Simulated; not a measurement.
# Quasiparticle gap of WSi2N4/WSi2N4 (MoSi2N4 type bilayer), part 2 of 3

How far does one-shot GW move the PBEsol gap of WSi2N4/WSi2N4 (MoSi2N4 type bilayer)?

PBEsol, then G0W0 on it, plane waves, PAW. Known limits of the many-body steps: not at the basis limit; coarse mesh for a sheet; no spin-orbit coupling.

So far: The starting structure; Relaxation.

### 3. Bands along the symmetry lines

Levels along a band path, at the cheap level, show where the edges lie and whether the meshes to come will hold them.

This step: DFT, PBEsol, plane waves, PAW; PAW set soft_1.

The cell differs from the one that the last finished run ended in (c 61.400 → 56.900 Å).

File input.yaml:

```yaml
crystal:
  lattice:
    - [2.8825925047, 0.0, 0.0]
    - [-1.4412962523, 2.4963983378, 0.0]
    - [0.0, 0.0, 56.9]
  atoms:
    - { symbol: W, position: [0.0, 0.0, 0.4133203399] }
    - { symbol: "N", position: [0.3333333333, 0.6666666667, 0.4351404233] }
    - { symbol: "N", position: [0.3333333333, 0.6666666667, 0.3914787522] }
    - { symbol: Si, position: [0.3333333333, 0.6666666667, 0.4656037339] }
    - { symbol: Si, position: [0.3333333333, 0.6666666667, 0.3609861213] }
    - { symbol: "N", position: [0.6666666667, 0.3333333333, 0.4744589381] }
    - { symbol: "N", position: [0.6666666667, 0.3333333333, 0.352058323] }
    - { symbol: W, position: [0.6666666667, 0.3333333333, 0.5866796601] }
    - { symbol: "N", position: [0.3333333333, 0.6666666667, 0.6085212478] }
    - { symbol: "N", position: [0.3333333333, 0.6666666667, 0.5648595767] }
    - { symbol: Si, position: [0.3333333333, 0.6666666667, 0.6390138787] }
    - { symbol: Si, position: [0.3333333333, 0.6666666667, 0.5343962661] }
    - { symbol: "N", position: [0.0, 0.0, 0.647941677] }
    - { symbol: "N", position: [0.0, 0.0, 0.5255410619] }
  periodic: [true, true, false]
kpoints:
  mp_grid: { grid: [9, 9, 1] }
  band_path:
    path:
      - [0, 0, 0]
      - [0.5, 0, 0]
      - [0.3333333333333, 0.3333333333333, 0]
      - [0, 0, 0]
    npoints: 10
hamiltonian:
  xc: pbesol
  pseudopotentials: { kind: paw, paw: { folder: soft_1 }, xc_functional: pbe }
scf:
  occupations: { method: fermi_dirac, width: 0.02 }
  n_extra_bands: 8
output:
  eigenvalues: true
  forces: true
  stress: true
  write_density: true
  write_potential: true
  elf: true
  volumetric_format: npy
```

Run with:

```bash
$ dft run input.yaml --threads 3 --pin off --max-ram 92160MiB --backend cuda --events-out ev --progress --plain --runs-dir out --devices 1 --max-vram 13GiB
```

Numbers of over 12 decimals in the logs are rounded to 6 here.

Output:

```text
[...]
GPUs: using 1 of 1 available (devices: 1).
[...]
GPU FFT provider: cuFFT
GPU libraries: cuBLAS 13.8.2, cuFFT 12.4.0, cuSOLVER 12.3.4
Crystal: 14 atoms, lattice volume = 409.458 Å³
Basis set: ecut = 420 eV, 7991 PW (Γ), exchange–correlation on 40×40×768 points (8 copies of the dense FFT grid, shifted against one another)
Bands: 50, of which v1, the nominal top of the filled ones, is band 42 counted from 1 (41 counted from 0)
Symmetry: 12 space group operations
[...]
k-points: 12 of 81
[...]
GPU buffer pool allocated for 153600 grid points (all kernels)
[...]
SCF iter   1: F=—  HF=-26058.045072 eV  |F-HF|=—  |Δ(HF+E_count)|=         —  Δρ=1.03e-1  dr2=4.73e1  ethr=3.10e-3  ⟨swp⟩=14.8  Hψ=4880  notcnv=0
[...]
SCF iter  12: F=-26044.110514 eV  HF=-26044.110514 eV  |F-HF|=6.98e-10  |Δ(HF+E_count)|=   2.27e-8  Δρ=1.45e-6  dr2=8.43e-9  ethr=1.19e-10  ⟨swp⟩=35.1  Hψ=8679  notcnv=0
SCF 1 converged in 12 iterations: F = -26044.110514 eV  dr2 = 8.43e-9
[...]
NSCF: frozen V_eff on 31 k-points
WARN: The output density's exchange-correlation potential varies sharply where the density is thin. Do not read a vacuum level from v_tot or v_xc, or from such a field of the output density. On a cell that repeats whose density bears no net charge and no dipole along the vacuum's axis use v_es (v_loc + v_h of the components); under efield.dipole_correction with no amplitude use v_es + v_field, which holds any externa [...]
SCF converged after 12 iterations
Free energy (F): -26044.110514 eV
[...]
Internal energy: -26044.110514 eV  (E = F + TS)
E sigma→0 (E₀):  -26044.110514 eV
Fermi energy:    -4.137130 eV
[...]
--- Forces (eV/Å), atoms counted from 1 ---
  atom   1  W     -0.00000000     0.00000000    -0.03249461
  atom   2  N      0.00000000    -0.00000000     0.00824105
  atom   3  N      0.00000000    -0.00000000    -0.02189990
  atom   4  Si     0.00000000    -0.00000000     0.00009042
  atom   5  Si     0.00000000    -0.00000000    -0.08654281
  atom   6  N      0.00000000     0.00000000     0.00445949
  atom   7  N     -0.00000000     0.00000000    -0.03773204
  atom   8  W      0.00000000    -0.00000000     0.03249461
  atom   9  N     -0.00000000     0.00000000     0.02189990
  atom  10  N     -0.00000000     0.00000000    -0.00824105
  atom  11  Si    -0.00000000     0.00000000     0.08654281
  atom  12  Si     0.00000000     0.00000000    -0.00009042
  atom  13  N      0.00000000    -0.00000000     0.03773204
  atom  14  N      0.00000000    -0.00000000    -0.00445949
  max |Σ_I F_I| component: 2.78e-17 eV/Å
--- 2D stress c σ (N/m, compression-positive) ---
        7.350151      -0.000000       0.000000
       -0.000000       7.350151       0.000000
        0.000000       0.000000       0.000000
  P = ½ c Tr σ = 7.3502 N/m
--- Band table (eV; the first three rows and the last of 12) ---
  k-point 0: bands = [... 38 lower, -8.0536, -7.5518, -5.2150, -5.1181, -2.2190, -2.2190, -2.2181, -2.2181, ... 4 higher]
  k-point 1: bands = [... 38 lower, -7.7860, -7.4905, -5.4900, -5.4519, -2.4551, -2.3645, -2.2160, -2.2150, ... 4 higher]
  k-point 2: bands = [... 38 lower, -7.9225, -7.5751, -6.3027, -6.2862, -2.2791, -2.2071, -2.1172, -2.1160, ... 4 higher]
  k-point 11: bands = [... 38 lower, -7.7708, -7.7708, -5.5304, -5.5304, -3.0887, -3.0887, -0.5249, -0.3327, ... 4 higher]
  ° read free of the cell's end (the report's vacuum.weakly_bound_levels)
```

The job ended after 11 s (1 × NVIDIA H100 80GB HBM3 (shared by 6 runs) with 3 threads of AMD EPYC 7R13 (Zen 3), shared host; peak memory 1.1 GiB).

The column dr2 measures how far the density is from self-consistency, as an energy; F and HF (Harris–Foulkes) agree once it is small.

Numbers from this step:

| Item | Value |
| --- | --- |
| filled bands | 42 |
| gap | 1.876 eV |
| valence top at | Γ |
| conduction bottom at | M |
| least direct gap | 2.442 eV |
| cell height | 56.90 Å |
| thickness between outer atoms | 16.84 Å |
| ionisation potential (top face) | 5.118 eV |
| electron affinity (top face) | 3.242 eV |

The gap is indirect, with the least direct gap 0.57 eV higher.

Electronic bands along the path, in eV, zero at the top of the highest nominally filled band:

| point | band 39 | band 40 | band 41 | band 42 | band 43 | band 44 | band 45 | band 46 |
| --- | --- | --- | --- | --- | --- | --- | --- | --- |
| Γ | -2.94 | -2.43 | -0.10 | 0.00 | 2.90 | 2.90 | 2.90 | 2.90 |
| halfway | -2.81 | -2.45 | -1.36 | -1.34 | 2.91 | 2.96 | 3.07 | 3.07 |
| M | -2.44 | -2.23 | -1.41 | -1.37 | 1.88 | 2.17 | 2.48 | 2.78 |
| halfway | -2.53 | -2.44 | -0.94 | -0.92 | 3.00 | 3.01 | 3.25 | 3.56 |
| K | -2.65 | -2.65 | -0.41 | -0.41 | 2.03 | 2.03 | 4.59 | 4.79 |
| halfway | -2.80 | -2.56 | -1.52 | -1.51 | 2.89 | 2.96 | 3.47 | 3.47 |
| Γ | -2.94 | -2.43 | -0.10 | 0.00 | 2.90 | 2.90 | 2.90 | 2.90 |

ELF in the ca plane at fractional y = 0.667, with atoms of N and Si within 0.2 Å of it. It is the smooth field of the valence electrons, not physical close to the nuclei.

Ten even steps from '0' (0.00) to '9' (0.85), each cell a mean:
```
00000000000000000135788731122135312211378874
00000000000000000136788731122135312211378874
00000000000000000024688733466423246643378863
00000000000000000002465336888831388887335642
00000000000000000001222349954851584599432221
00000000000000000001222349943852583499432221
00000000000000000002455337988841388897335541
00000000000000000024688633577422247753368863
```
Columns run along c (16.0 Å, from fractional 0.22 to 0.50 of the cell), rows up along a (2.9 Å). Atoms in or near the plane, at fractional coordinates: N at (0.44, 0.33), N at (0.39, 0.33), Si at (0.47, 0.33), Si at (0.36, 0.33).

Electrostatic potential energy in the ca plane at fractional y = 0.667, with atoms of N and Si within 0.2 Å of it. With pseudopotentials it is smooth inside the atoms' cores, unlike the true potential.

Ten even steps from '0' (-45 eV) to '9' (0 eV), each cell a mean:
```
99999999999999878899986324789988878999999878
99999999999999888899986324789988888999999878
99999999999998765788887556788886567899998765
99999999999997411376336777534762115899998511
99999999999986134142003887200431512799987225
99999999999986135142003887100331622799987226
99999999999997311266226777523651115899998411
99999999999998755688887656788886567899998755
```
Columns run along c (16.0 Å, from fractional 0.26 to 0.54 of the cell; values clipped at the 3rd and 97th percentile), rows up along a (2.9 Å). Atoms in or near the plane, at fractional coordinates: N at (0.44, 0.33), N at (0.39, 0.33), Si at (0.47, 0.33), Si at (0.36, 0.33), Si at (0.53, 0.33).

### 4. The quasiparticle correction

Now the one-shot GW correction: screening in the RPA, then the self-energy of the levels asked for. This step takes PAW set soft_1 files.

This step: G0W0 on PBEsol, plane waves, PAW; PAW set soft_1.

input.yaml: that of step 3 with these lines changed.

```diff
@@ -23,9 +23,2 @@
   mp_grid: { grid: [9, 9, 1] }
-  band_path:
-    path:
-      - [0, 0, 0]
-      - [0.5, 0, 0]
-      - [0.3333333333333, 0.3333333333333, 0]
-      - [0, 0, 0]
-    npoints: 10
 hamiltonian:
@@ -34,11 +27,9 @@
 scf:
-  occupations: { method: fermi_dirac, width: 0.02 }
-  n_extra_bands: 8
-output:
-  eigenvalues: true
-  forces: true
-  stress: true
-  write_density: true
-  write_potential: true
-  elf: true
-  volumetric_format: npy
+  occupations: { method: fixed }
+  convergence: { dr2_threshold: 1.0e-10 }
+gw:
+  n_empty_bands: 603
+  ecut_chi: 75.0
+  qp_bands: [v4, c4]
+  qp_kpoints: band_edges
+  screening: { model: contour_deformation }
```

Output:

```text
GPUs: using 1 of 1 available (devices: 1).
[...]
GPU FFT provider: cuFFT
GPU libraries: cuBLAS 13.8.2, cuFFT 12.4.0, cuSOLVER 12.3.4
Crystal: 14 atoms, lattice volume = 409.458 Å³
Basis set: ecut = 420 eV, 7991 PW (Γ)
Bands: 56, of which v1, the nominal top of the filled ones, is band 42 counted from 1 (41 counted from 0)
Symmetry: 12 space group operations
[...]
k-points: 12 of 81
[...]
GPU buffer pool allocated for 153600 grid points (all kernels)
[...]
SCF iter   1: F=—  HF=-26058.039480 eV  |F-HF|=—  |Δ(HF+E_count)|=         —  Δρ=1.03e-1  dr2=4.72e1  ethr=3.10e-3  ⟨swp⟩=7.6  Hψ=3997  notcnv=0  defer=136
[...]
SCF iter  14: F=-26044.110573 eV  HF=-26044.110573 eV  |F-HF|=1.06e-10  |Δ(HF+E_count)|=  2.62e-10  Δρ=1.45e-7  dr2=8.41e-11  ethr=1.00e-12  ⟨swp⟩=27.9  Hψ=5864  notcnv=0
SCF 1 converged in 14 iterations: F = -26044.110573 eV  dr2 = 8.41e-11
[...]
the band table was solved once the SCF had ended and its energy, with any forces and stress, was formed, with the checks that follow a solve (4205 applications of the Hamiltonian). They found nothing against the state; the energy, forces and stress were not computed again (output.eigenvalues in the input reference)
[...]
G₀W₀ screening: q 1/12
[... further progress lines ...]
[...]
SCF converged after 14 iterations
Free energy (F): -26044.110573 eV
[...]
Internal energy: -26044.110573 eV  (E = F + TS)
E sigma→0 (E₀):  -26044.110573 eV
Fermi energy:    -5.117776 eV
[...]
--- Band table (eV; the first three rows and the last of 12) ---
  k-point 0: bands = [... 38 lower, -8.0533, -7.5515, -5.2147, -5.1178, -2.2188, -2.2188, -2.2178, -2.2178, ... 10 higher]
  k-point 1: bands = [... 38 lower, -7.7858, -7.4903, -5.4898, -5.4516, -2.4549, -2.3643, -2.2158, -2.2148, ... 10 higher]
  k-point 2: bands = [... 38 lower, -7.9222, -7.5748, -6.3024, -6.2859, -2.2789, -2.2068, -2.1170, -2.1157, ... 10 higher]
  k-point 11: bands = [... 38 lower, -7.7706, -7.7706, -5.5302, -5.5302, -3.0884, -3.0884, -0.5246, -0.3325, ... 10 higher]
  ° read free of the cell's end (the report's vacuum.weakly_bound_levels)
--- G₀W₀: contour deformation, 6 samples at zero and on the imaginary axis and 2 off it, 81 q-points, 603 empty bands' worth ---
  eigenvalues of the whole cell's RPA ε∞ on this k-mesh (on a slab, of 1 + 4πα/V) = 1.2671, 3.5226, 3.5226; static W/v taken at q = 0 is 0.415171
  gw.qp_kpoints: band_edges: 9 of 12 stored k-points solved, in 1 pass; an edge of the gap read off the rows below is read off those points alone
    valence top: of the k-points left out ik 7 came nearest to being solved in a further pass, in band 42 (counted from 1, as in the quasiparticle table): it holds the edge there only if its correction is more favourable than any solved in that band by at least 1.344 eV; those differ by 0.213 eV
    conduction bottom: of the k-points left out ik 6 came nearest to being solved in a further pass, in band 43 (counted from 1, as in the quasiparticle table): it holds the edge there only if its correction is more favourable than any solved in that band by at least 0.928 eV; those differ by 0.146 eV
    ik  band        ε_KS         Σx   Σc(E_QP)       V_xc       Z   E_QP_lin       E_QP  E_QP is
     0    39     -8.0533   -22.2777     3.0807   -19.1085  0.7633    -8.1419    -8.1417  root
     0    40     -7.5515   -21.6171     3.5118   -17.7102  0.7717    -7.9488    -7.9466  root
     0    41     -5.2147   -20.6186     1.0509   -19.6018  0.7814    -5.1805    -5.1805  root
     0    42     -5.1178   -20.7904     1.1131   -19.7200  0.7816    -5.0751    -5.0750  root
     0    43     -2.2188   -15.1960    -3.7961   -19.9915  0.7750    -1.2034    -1.2194  root
     0    44     -2.2188   -15.1960    -3.7961   -19.9915  0.7750    -1.2034    -1.2194  root
     0    45     -2.2178   -15.1972    -3.7976   -19.9944  0.7750    -1.2023    -1.2183  root
     0    46     -2.2178   -15.1972    -3.7976   -19.9944  0.7750    -1.2023    -1.2183  root
     1    39     -7.7858   -21.8686     3.4693   -18.1018  0.7696    -8.0846    -8.0833  root
     1    40     -7.4903   -21.8487     3.5216   -17.9712  0.7719    -7.8480    -7.8462  root
     1    41     -5.4898   -20.7669     1.2911   -19.4808  0.7789    -5.4848    -5.4848  root
     1    42     -5.4516   -20.8036     1.3123   -19.4987  0.7792    -5.4442    -5.4442  root
     1    43     -2.4549   -14.1211    -3.8255   -18.8992  0.7847    -1.4890    -1.5022  root
     1    44     -2.3643   -14.3800    -3.8044   -19.1540  0.7823    -1.3805    -1.3947  root
     1    45     -2.2158   -15.3144    -3.8389   -20.1468  0.7755    -1.2067    -1.2225  root
     1    46     -2.2148   -15.3173    -3.8394   -20.1502  0.7755    -1.2055    -1.2213  root
     2    39     -7.9222   -21.5065     3.5415   -17.5621  0.7679    -8.3276    -8.3250  root
     2    40     -7.5748   -21.7378     3.5204   -17.8218  0.7704    -7.9727    -7.9704  root
     2    41     -6.3024   -20.3705     1.5598   -18.7492  0.7739    -6.3640    -6.3640  root
     2    42     -6.2859   -20.4014     1.5740   -18.7651  0.7741    -6.3483    -6.3483  root
     2    43     -2.2789   -14.2081    -3.9072   -19.0595  0.7837    -1.3210    -1.3348  root
     2    44     -2.2068   -14.3439    -3.8943   -19.1984  0.7820    -1.2320    -1.2467  root
     2    45     -2.1170   -15.6418    -4.0255   -20.6499  0.7762    -1.1186    -1.1345  root
     2    46     -2.1157   -15.6453    -4.0255   -20.6537  0.7762    -1.1171    -1.1329  root
     3    39     -7.8377   -21.2792     3.5342   -17.2550  0.7674    -8.3316    -8.3277  root
     3    40     -7.5011   -21.5952     3.5118   -17.6364  0.7700    -7.9511    -7.9481  root
     3    41     -6.7056   -20.0570     1.7485   -18.1772  0.7733    -6.8372    -6.8370  root
     3    42     -6.6380   -20.2460     1.8415   -18.2658  0.7739    -6.7770    -6.7767  root
     3    43     -2.3005    -9.2939    -4.2896   -14.5090  0.8057    -1.3633    -1.3751  root
     3    44     -2.1321    -9.6839    -4.3107   -14.9773  0.8009    -1.1348    -1.1495  root
     3    45     -2.1032   -11.1728    -4.2311   -16.3833  0.7937    -1.1086    -1.1239  root
     3    46     -2.0044   -12.0339    -4.2995   -17.2923  0.7910    -1.0308    -1.0456  root
     4    39     -7.6018   -21.3895     3.5707   -17.2963  0.7686    -8.1286    -8.1243  root
     4    40     -7.3680   -21.6362     3.5705   -17.5833  0.7705    -7.8539    -7.8504  root
     4    41     -6.5591   -20.0506     1.7697   -18.1328  0.7779    -6.7076    -6.7073  root
     4    42     -6.5146   -20.1353     1.8316   -18.1514  0.7783    -6.6672    -6.6669  root
     4    43     -3.1173    -8.1838    -4.1682   -13.2057  0.8141    -2.2546    -2.2636  root
     4    44     -2.8386    -8.4543    -4.2227   -13.5985  0.8099    -1.9056    -1.9171  root
     4    45     -2.5399    -8.2503    -4.2643   -13.4808  0.8084    -1.5606    -1.5736  root
     4    46     -2.2535    -8.5483    -4.4027   -13.9380  0.8069    -1.2525    -1.2665  root
[...]
10    43     -2.4336   -16.9230    -3.6903   -21.5234  0.7767    -1.5108    -1.5235  root
    10    44     -2.4291   -16.9463    -3.6878   -21.5459  0.7765    -1.5047    -1.5174  root
    10    45     -1.1150    -8.8136    -4.5619   -14.3353  0.7976    -0.1397    -0.1552  root
    10    46     -0.8536    -9.5436    -4.6384   -15.2263  0.7878     0.2120     0.1907  root
    11    39     -7.7706   -21.1727     3.4058   -17.1780  0.7685    -8.3651    -8.3594  root
    11    40     -7.7706   -21.1727     3.4058   -17.1780  0.7685    -8.3651    -8.3594  root
    11    41     -5.5302   -20.7333     1.1186   -19.6758  0.7820    -5.4690    -5.4690  root
    11    42     -5.5302   -20.7333     1.1186   -19.6758  0.7820    -5.4690    -5.4690  root
    11    43     -3.0884   -16.7209    -3.3233   -20.9096  0.7833    -2.2137    -2.2230  root
    11    44     -3.0884   -16.7209    -3.3233   -20.9096  0.7833    -2.2137    -2.2230  root
    11    45     -0.5246   -13.4988    -4.8853   -19.3263  0.7714     0.4392     0.4177  root
    11    46     -0.3325   -15.4149    -5.0203   -21.4194  0.7575     0.6804     0.6517  root
```

It took 1.8 min on 1 × NVIDIA H100 80GB HBM3 (shared by 6 runs) with 3 threads; peak memory 3.1 GiB; 3.3 min of CPU time.

This step gave:

```yaml
bands_summed: 645
plane_waves_in_the_screening_matrix: 573
q_points_in_the_mesh: 81
g0w0_gap_on_the_mesh: 2.811 eV
k_of_the_valence_top: 0, 0, 0
k_of_the_conduction_bottom: 0, 0.4444, 0
starting_gap_on_the_mesh: 2.000 eV
z_at_the_valence_top: 0.7816
z_at_the_conduction_bottom: 0.8141
least_direct_g0w0_gap_on_the_computed_points: 3.246 eV
```

The gap on the mesh goes from 2.00 eV to 2.81 eV, a correction of +0.81 eV. Between the two edge states, bare exchange in place of the xc potential would open the gap by 6.09 eV, and correlation takes back 5.28 eV. The start differs from the 1.88 eV found before because this mesh misses an edge.

Limits: finite bands, cutoff and mesh; coarse mesh for a sheet; no spin-orbit coupling. v1 is the top filled band, c1 the lowest empty one. The levels before and after the correction (eV, zero at the valence-band top of each column):

```csv
,conduction bottom,valence top
Kohn-Sham,2.00,0.00
G0W0,2.81,0.00
```

|  | level | occupation | energy (eV) |
| --- | --- | --- | --- |
| Kohn-Sham | Γ v3 | 2 | -2.434 |
| Kohn-Sham | Γ v2 | 2 | -0.097 |
| Kohn-Sham | Γ v1 | 2 | 0.000 |
| Kohn-Sham | Γ c1-c3 | 0 | 2.899 |
| Kohn-Sham | (0 0.444 0) v3 | 2 | -2.250 |
| Kohn-Sham | (0 0.444 0) v2 | 2 | -1.441 |
| Kohn-Sham | (0 0.444 0) v1 | 2 | -1.397 |
| Kohn-Sham | (0 0.444 0) c1 | 0 | 2.000 |
| Kohn-Sham | (0 0.444 0) c2 | 0 | 2.279 |
| Kohn-Sham | (0 0.444 0) c3 | 0 | 2.578 |
| G0W0 | Γ v3 | 2 | -2.872 |
| G0W0 | Γ v2 | 2 | -0.105 |
| G0W0 | Γ v1 | 2 | 0.000 |
| G0W0 | Γ c1-c3 | 0 | 3.856 |
| G0W0 | (0 0.444 0) v3 | 2 | -2.775 |
| G0W0 | (0 0.444 0) v2 | 2 | -1.632 |
| G0W0 | (0 0.444 0) v1 | 2 | -1.592 |
| G0W0 | (0 0.444 0) c1 | 0 | 2.811 |
| G0W0 | (0 0.444 0) c2 | 0 | 3.158 |
| G0W0 | (0 0.444 0) c3 | 0 | 3.501 |

How the two edges are built up, in eV (the quasiparticle level is the starting level plus Σx plus Σc less Vxc):

| run | edge | start | Σx | Σc | Vxc | Z | QP |
| --- | --- | --- | --- | --- | --- | --- | --- |
| G0W0 | valence top | -5.12 | -20.79 | 1.11 | -19.72 | 0.78 | -5.08 |
| G0W0 | conduction bottom | -3.12 | -8.18 | -4.17 | -13.21 | 0.81 | -2.26 |

(Part 2 of 3 ends here.)

[Paths, hosts, dates, memory and timing lines, banners, echoed tables and standing remarks are left out of the program output.]

[Logs are printed without paths, hosts, clocks, repeated set-up lines and the standing remarks that a program may print on its own settings, such as how far it seeks lower states.]

[Runs of the session that timed out or met a known fault of the program may be left out.]

[Cells called generated may have been cut or substituted from an entry of the Crystallography Open Database or the Materials Project.]

[Hosts, paths, dates, database ids (printed as entryN), source tags and the programs' standing remarks are cut or masked in the printed files.]
